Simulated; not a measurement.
## ZrSe2 monolayer (1T): optical mode 1 Eu against strain, fitted and tested on a withheld row

System: ZrSe2 monolayer (1T), 1 Zr and 2 Se in the cell. From the study “ZrSe2 monolayer (1T): modes against biaxial strain in the plane of the sheet”.

Method: DFT PBE, scalar-relativistic, plane waves, PAW; PAW set soft_1. Settings shared by all rows: cutoff 420 eV. These are harmonic frequencies at zero temperature: anharmonic shifts, linewidths and thermal expansion are left out. The starting cell was built on a prototype and not taken from a measurement. Only the zone centre was solved, so an instability at another wavevector cannot show here. In a sheet the LO-TO splitting vanishes at the zone centre, so no such term is missing here.

Optical modes are counted from below at rest and tracked from member to member by their patterns, and modes that stay within 0.3 cm⁻¹ of each other stand once; labels, where given, are those at rest; the cell is clamped and the atoms are relaxed.

The table, with one value held back:

```csv
strain (%),optical mode 1 Eu (cm⁻¹)
-3,90.12
-2,94.31
-1,96.51
0,97.19
1,96.65
2,95.06
3,92.54
4,89.14
5,?
```

Q: Choose a law, fit it, and give the withheld optical mode 1 Eu (strain = 5 %).

**Law.** A mode that keeps its pattern shifts smoothly with strain, linearly at first; a cubic holds the slope and its change. In symbols, ω = c0 + c1 x + c2 x² + c3 x³, x in %, with optical mode 1 Eu in cm⁻¹.

**Fit.** Least squares on 8 rows gives c0 = 97.2618, c1 = 0.06798, c2 = -0.66069 and c3 = 0.034747.

```csv
strain (%),computed,fit,computed − fit
-3,90.12,90.173,-0.053
-2,94.31,94.205,0.105
-1,96.51,96.498,0.012
0,97.19,97.262,-0.072
1,96.65,96.704,-0.054
2,95.06,95.033,0.027
3,92.54,92.458,0.082
4,89.14,89.186,-0.046
```

At zero strain the mode shifts by 0.068 cm⁻¹, or 0.0699 %, for each percent of strain.

**Prediction.** At strain = 5 % the law predicts 85.428 cm⁻¹. The computed value is 84.89 cm⁻¹, 0.538 below the prediction (0.6 % of it). The row lies beyond the fitted rows, so this is an extrapolation. The miss is 8.5 times the rms residual of the fit, 0.063.

So the prediction fails: the law follows the fitted rows but not this one.

Measured cost of this study's runs, whether or not they are used above (PBE, ZrSe2, 3 atoms, cutoff 420 eV), all on 4 threads of AMD EPYC 9R45 (Zen 5), shared host:

| run | k-mesh | runs | wall time |
| --- | --- | --- | --- |
| cell relaxation | 6×6×1 | 1 | 3.9 s |
| cell relaxation | 12×12×1 | 2 | 6.1 to 7 s each |
| DFPT phonons | 12×12×1 | 9 | 32 to 39 s each |
| relaxation of atoms | 12×12×1 | 8 | 4.8 to 7.1 s each |

[Logs are printed without paths, hosts, clocks, repeated set-up lines and the standing remarks that a program may print on its own settings, such as how far it seeks lower states.]

[Hosts, paths, dates, database ids (printed as entryN), source tags and the programs' standing remarks are cut or masked in the printed files.]
